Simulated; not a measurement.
# Splitting and covalency of the e_g levels at the R point in a model cell of cubic BaAgO₃

In a perovskite oxide whose metal d level lies as deep as the oxygen p levels, the formal charge of the metal says little about where the electrons are. A more useful description asks how far the σ-bonding and σ-antibonding levels are driven apart, how much d character the upper one keeps, and how quickly the coupling responds to compression. These questions are put here to BaAgO₃ in the ideal cubic structure, a model cell that need not be a known phase and is treated without spin polarisation. The first attempt below contains an error in the metal-oxygen coupling, which a symmetry check exposes and which is then corrected.

## Orbitals and parameters

The model keeps the Ag d orbitals and the oxygen p orbitals, with hopping only between nearest Ag–O and nearest O–O neighbours. Its parameters were obtained by projecting LDA bands onto these orbitals, so they belong to that choice of orbitals and energy window. Energies are counted from the Fermi level.

| quantity | symbol | value | unit | origin |
| --- | --- | --- | --- | --- |
| metal-anion distance | d | 2.021 | Å | from the cell |
| on-site level of the e_g orbitals, from the Fermi level | ε_d | −3.480 | eV | computed [1] |
| on-site level of the anion p orbital along the bond | ε_pσ | −2.787 | eV | computed [1] |
| size of the hopping z² to p_z along z | ∣V_pdσ∣ | 1.978 | eV | computed [1] |
| size of the hopping t₂g to p across the bond | ∣V_pdπ∣ | 0.8084 | eV | computed [1] |
| size of the hopping between bond-directed p orbitals of neighbouring anions | t_pp | 0.5098 | eV | computed [1] |
| left out of the model: hopping z² to z² on the next metal site along z (at R it adds about −3 times this to ε_d, at Γ about +3 times) | V_ddσ | 0.130 | eV | computed [1] |
| metal-anion distance in a cell of changed volume | d' | 2 | Å | from the cell |

[1] Computed: unnamed code, constrained RPA on LDA, plane waves, PAW.

Put Ag at the origin and one oxygen at a/2 along each axis. A p orbital is odd, so a d orbital meets the two oxygens on an axis with opposite signs. With V for |V_pdσ|, the Bloch sum for an orbital pointing along that axis is

V (e^(ika/2) − e^(−ika/2)) = 2iV sin(ka/2)

The factor i is absorbed into the phase of the p state. At Γ the sine vanishes and d and p decouple. At R, where k = π/a along each axis, it is one.

## The oxygen levels at R

Take the bond-directed orbitals p_x on the x axis and p_y on the y axis. Each oxygen has four neighbours of the other kind, displaced by s_x a/2 and s_y a/2 with s_x, s_y = ±1. The hopping is s_x s_y t_pp, and its Bloch sum is

t_pp [2i sin(k_x a/2)] [2i sin(k_y a/2)] = −4t_pp sin(k_x a/2) sin(k_y a/2)

At R every pair of the three p states is therefore coupled by −4t_pp. The symmetric combination (1, 1, 1)/√3, of a₁g symmetry, falls by 8t_pp. The two combinations whose coefficients sum to zero form the e_g pair and rise by 4t_pp:

ε_p′ = ε_pσ + 4t_pp = −2.787 + 4 × 0.5098 = −0.7478 eV

Half the difference between the d level and this level is

δ = (ε_d − ε_p′)/2 = (−3.480 + 0.7478)/2 = −1.366 eV

## The coupling, first attempt

By symmetry, z² mixes only with the e_g combination of p states. If M is their coupling, the levels follow from

(ε_d − E)(ε_p′ − E) − M² = 0

E± = (ε_d + ε_p′)/2 ± ρ, with ρ = √(δ² + M²)

The lobes of z² point at the two oxygens along z, which gives M = 2V and M² = 4V². Half the splitting is then

ρ = √((−1.366)² + 4 × 1.978²) = 4.185 eV

## A check against cubic symmetry

The orbital x²−y² must give the same levels, because cubic symmetry keeps the e_g pair degenerate at R. A σ hopping is proportional to the amplitude of the d orbital along the bond. On the scale where z² has amplitude 1 along z, x²−y² has √3/2 along x and −√3/2 along y. Its squared coupling is

M² = 4V² (3/4 + 3/4) = 6V²

This disagrees with the 4V² used for z², so the first attempt splits a degenerate pair.

The fault lies in the collar of z². The angular form (3cos²θ − 1)/2 is 1 along z but −1/2 in the plane, so the orbital also overlaps the four oxygens there, with half the amplitude and opposite sign. The couplings to the x, y and z states are 2V(−1/2, −1/2, 1), and

M² = 4V² (1/4 + 1/4 + 1) = 6V²

The coefficients now sum to zero, as the e_g combination requires.

## Corrected levels and d weight

ρ = √((−1.366)² + 6 × 1.978²) = 5.034 eV

E₊ = (−3.480 − 0.7478)/2 + 5.034 = 2.920 eV

E₋ = (−3.480 − 0.7478)/2 − 5.034 = −7.148 eV

E₊ − E₋ = 2 × 5.034 = 10.07 eV

Since d and p decouple at Γ, the e_g level there is ε_d in this model. The antibonding level at R lies above it by

E₊ − ε_d = 2.920 + 3.480 = 6.400 eV

For the upper state, the ratio of p to d amplitude has the size (E₊ − ε_d)/M = (ρ − δ)/M. With M² = (ρ − δ)(ρ + δ), normalisation gives

w_d = 1/[1 + (ρ − δ)/(ρ + δ)] = ½(1 + δ/ρ)

w_d = ½(1 − 1.366/5.034) = 0.364

The antibonding state is thus nearly two-thirds oxygen p. The reason is that ε_d lies below ε_p′. The d level is already below the bond-directed p level on site, a negative charge-transfer order, but most of the gap at R comes from the coupling among the oxygens, which raises the e_g combination by 4t_pp.

The π hopping acts on the t₂g orbitals and does not enter these levels. Its relative size shows why the σ splitting is the larger one:

|V_pdσ/V_pdπ| = 1.978/0.8084 = 2.45

## Hopping and bond length

In Harrison's muffin-tin-orbital argument, the d orbital has a tail A/r³ in the flat potential between atoms. If r_d is the size of the orbital, normalisation makes A proportional to r_d^(3/2). The hopping is linear in A and carries the kinetic factor ħ²/m. If the p state is treated as free-electron-like, with no length of its own except the bond length d, the units require

V ∝ (ħ²/m) r_d^(3/2) d^(−7/2)

For the compressed cell this gives

V′ = V (d/d′)^(7/2) = 1.978 × (2.021/2.000)^3.5 = 2.052 eV

δV = 2.052 − 1.978 = 0.0740 eV

| step | symbol | value | unit |
| --- | --- | --- | --- |
| level of the e_g combination of p orbitals at R | ε_p' | −0.7478 | eV |
| half the difference of the levels | δ | −1.366 | eV |
| half the splitting | ρ | 5.034 | eV |
| antibonding level | E_+ | 2.920 | eV |
| bonding level | E_- | −7.148 | eV |
| splitting | E_+ - E_- | 10.07 | eV |
| d weight of the antibonding state | w_d | 0.364 | – |
| antibonding level at R above the d level | W_σ^* | 6.400 | eV |
| ratio of σ to π hopping | ∣V_pdσ/V_pdπ∣ | 2.45 | – |
| hopping at the new distance | ∣V'_pdσ∣ | 2.052 | eV |
| change of the hopping | δV | 0.0740 | eV |

## What the nearest-neighbour model misses

The references are Kohn–Sham levels and a new projection from the same kind of LDA calculation. The comparison of levels therefore tests the truncation to nearest neighbours, not LDA itself.

| quantity | by hand | reference | unit | hand value less reference |
| --- | --- | --- | --- | --- |
| antibonding e_g level at R, against the Kohn-Sham level solved directly | 2.920 | 3.129 (a) | eV | −0.21 |
| bonding e_g level at R | −7.148 | −7.374 (a) | eV | +0.23 |
| splitting | 10.07 | 10.50 (a) | eV | −0.43 (−4.1 %) |
| antibonding level at R less the e_g level at Γ | 6.400 | 6.229 (a) | eV | +0.17 (+2.7 %) |
| hopping at the changed volume, against a new projection there | 2.052 | 2.062 (a) | eV | −0.010 (−0.5 %) |
| change of the hopping | 0.0740 | 0.0838 (a) | eV | −0.00980 (−11.7 %) |

(a) Full calculation, as in [1].

The splitting is too small by 0.43 eV, while the centre of the two levels is almost right. That centre hides a cancellation. The omitted d-d hopping lowers ε_d at R by about 0.39 eV, which alone would lower the antibonding level by roughly 0.14 eV and worsen its miss. Within the d and p orbitals, however, the e_g problem at R remains two-by-two at any range of hopping, and the sum of its levels equals the sum of its diagonal entries. The full set of projected hoppings reproduces the Kohn–Sham levels almost exactly, so other omitted terms, such as hopping between p orbitals on parallel bonds, must raise ε_p′ by nearly the same amount.

These opposite shifts widen the splitting by about 0.2 eV, roughly half the miss, and reduce the d weight by a few hundredths. By elimination, the other half points to p-d hopping beyond nearest neighbours.

The rise from Γ to R looks better than its two ends deserve. The difference of the reference values 3.129 and 6.229 eV places the e_g level at Γ at about −3.1 eV, roughly 0.38 eV above ε_d. The d-d hopping accounts for this, since it adds about 0.39 eV there. The model is too low at both ends, and the errors partly cancel in the difference.

For the bond-length law, the change of the hopping is the real test, because the distance changes by only about 1 % and the starting value is an input. The predicted change is 11.7 % too small, more than rounding of the distances explains. The treatment of the p state is an obvious suspect. If it too has a fixed size r_p, its tail is B/r² with B ∝ r_p^(1/2), and the same unit argument gives V ∝ d^(−4). That would increase the predicted change by about one-seventh, close to what is missing. The same argument, however, would give the π hopping an exponent of 4 as well, and in the full calculation that hopping follows an exponent of only about 3.4. The σ hopping in this cell does grow with an exponent near 4, but a fixed size of the p state cannot be the whole explanation, and no single power describes both hoppings.

Wall times in the study that this comes from, which may hold more runs than are used here (LDA, BaAgO3, 5 atoms, k-mesh 6×6×6, cutoff 420 eV), all on 4 threads of Arm Neoverse V2, shared host:

| run | screening k-mesh | runs | wall time |
| --- | --- | --- | --- |
| cell relaxation | – | 1 | 5.6 s |
| SCF and constrained RPA | 4×4×4 | 2 | 2.6 to 3 min each |
